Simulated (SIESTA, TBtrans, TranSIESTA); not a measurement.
# Transport through Pb(111) with the stacking steps - + + -, part 5 of 5

A study of how the conductance of Pb(111) with the stacking steps - + + - changes with the level of theory. The current runs along the third cell vector; the first and last atoms are layers of the leads.

SIESTA 5.4.2, TranSIESTA 5.4.2 and TBtrans 5.4.2; PBE, numerical atomic orbitals (DZP), PseudoDojo norm-conserving files converted to PSML; other levels are named step by step (the session's first sound run).

So far, transmission at the Fermi level: step 4 (transmission at zero bias, case PBE, DZP) 1.06; step 6 (T(E) at 0 V, case basis TZP, energy shift 0.002 Ry) 1.04; step 8 (transmission at zero bias, case basis SZ) 1.10; step 10 (T(E) at 0 V, case periodic cell) 1.05; step 12 (T(E) at 0 V, case basis SZP) 1.07.

**16. T(E) at 0 V, case PBE0 asked for**

This step: PBE0 asked for; the program keeps three quarters of PBE exchange and adds no exact exchange, numerical atomic orbitals (DZP), PseudoDojo norm-conserving files converted to PSML; open system by non-equilibrium Green functions (TBtrans 5.4.2).

TBT.fdf reads:

```
TS.Voltage 0 eV
%block TBT.k
  14 0 0 0.0
  0 14 0 0.0
  0 0 1 0.0
%endblock TBT.k
%block TBT.Contour.line
  from -1.02 eV to 1.02 eV
  delta 0.04 eV
  method mid-rule
%endblock TBT.Contour.line
TBT.T.Bulk true
TBT.DOS.Gf true
TBT.T.Eig 0
TBT.Elecs.Eta 0.0001 eV
%include DEV.fdf
```

Launch:

```console
$ OMP_NUM_THREADS=1 mpirun -n 4 tbtrans TBT.fdf > dzp.v0.tbt0.out
```

Log:

```text
[set-up: chosen lines alone; mixer, timer, moment and ruler lines and repeats of a warning are left out throughout]
                           *  WELCOME TO TBtrans  *
reinit: Reading from file TBT.fdf
reinit: System Label: DEV
tbt: Number of transport k-points = 100
tbt: Electronic temperature (reference)             =  300.0000 K
tbt: No applied bias
tbt:           >> Electrodes <<
tbt: >> Left
tbt:   Chemical shift                               =    0.000000 eV
tbt:   Electronic temperature                       =  300.000000 K
tbt:   Electrode self-energy imaginary Eta          =  0.1000E-03 eV
tbt: >> Right
tbt:   Chemical shift                               =    0.000000 eV
tbt:   Electronic temperature                       =  300.000000 K
tbt:   Electrode self-energy imaginary Eta          =  0.1000E-03 eV
ts:              >> TBtrans contour <<
 Left principal cell is perfect!
 Right principal cell is perfect!
Region (10): [A]-device
  [ 4 -- 13 ]
  [ 1 -- 3 ]
  [ 4 -- 5 ]
  [ 14 -- 16 ]
  [ 12 -- 13 ]
Region (6): [TRI] device region
tbt: [memory] sum of electrode and sparse: 5.883 MB
tbt: Estimated file size of DEV.TBT.nc: 5.669 MB
[...]
Currents (ensure entire Fermi function window):
Left -> Right, V [V] / I [A]:  0.00000     V /  0.00000     A
Left -> Right, V [V] / P [W]:  0.00000     V /  0.00000     W
```

Wall time 48 s (4 MPI ranks of Arm Neoverse N1, shared host); peak memory 0.2 GiB.

The run finished; it serves as a test, and its numbers are not taken as the result.

Side by side:

```
                       quantity  this run  sound run  difference
transmission at the Fermi level    1.0712     1.0621     0.00917
      open channels of the lead    1.2901     1.2292      0.0609
               conductance (G₀)    1.0717     1.0379      0.0338
    conductance per area (S/m²)  7.580e14   7.341e14      2.4e13
```

**17. Summary of results**

```yaml
conductance_pbe_dzp: 1.04 G₀
conductance_basis_tzp_energy_shift_0p002_ry: 1.02 G₀
conductance_basis_sz: 1.07 G₀
conductance_periodic_cell: 1.03 G₀
conductance_basis_szp: 1.04 G₀
```

**Reading.** The conductance is 1.04 G0 by PBE, DZP and spans 1.02 (basis TZP, energy shift 0.002 Ry) to 1.07 G0 (basis SZ) over the 5 levels of the ladder counted here; side tests aren't counted. So the choice moves it by 3.9 %; the share of each level's own lead channels that is reflected runs from 16 to 18 %. In the case PBE, DZP the junction passes 83 % of what the lead's channels allow. Among rungs that give a conductance the cost spans 2.7 to 51 core-minutes on shared hosts, where costs within about 30 % count as alike and the number of cycles enters too; among the ladder's rungs the cheapest within 10 % of the conductance by PBE, DZP is basis SZ, a match at the Fermi level that need not hold over the whole curve. The geometry stands as built, unrelaxed. The transverse mesh and the energy step were not refined, so the conductance is not shown to be converged. TranSIESTA warns that the electrodes have fewer than the 20 k-points along the current that it recommends. Spin-orbit coupling is left out. Of the session's 19 records, 4 are not shown: repeated electrode runs and relaxations, cycles of the same form as earlier ones, some side tests of settings, or summaries that rest on unsound runs.

[Logs are printed without paths, hosts, clocks, repeated set-up lines and the standing remarks that a program may print on its own settings, such as how far it seeks lower states.]

[Hosts, paths, dates, database ids (printed as entryN), source tags and the programs' standing remarks are cut or masked in the printed files.]

[The hand estimate by Mott's formula is printed only where it lies within 25 % of the full integral.]
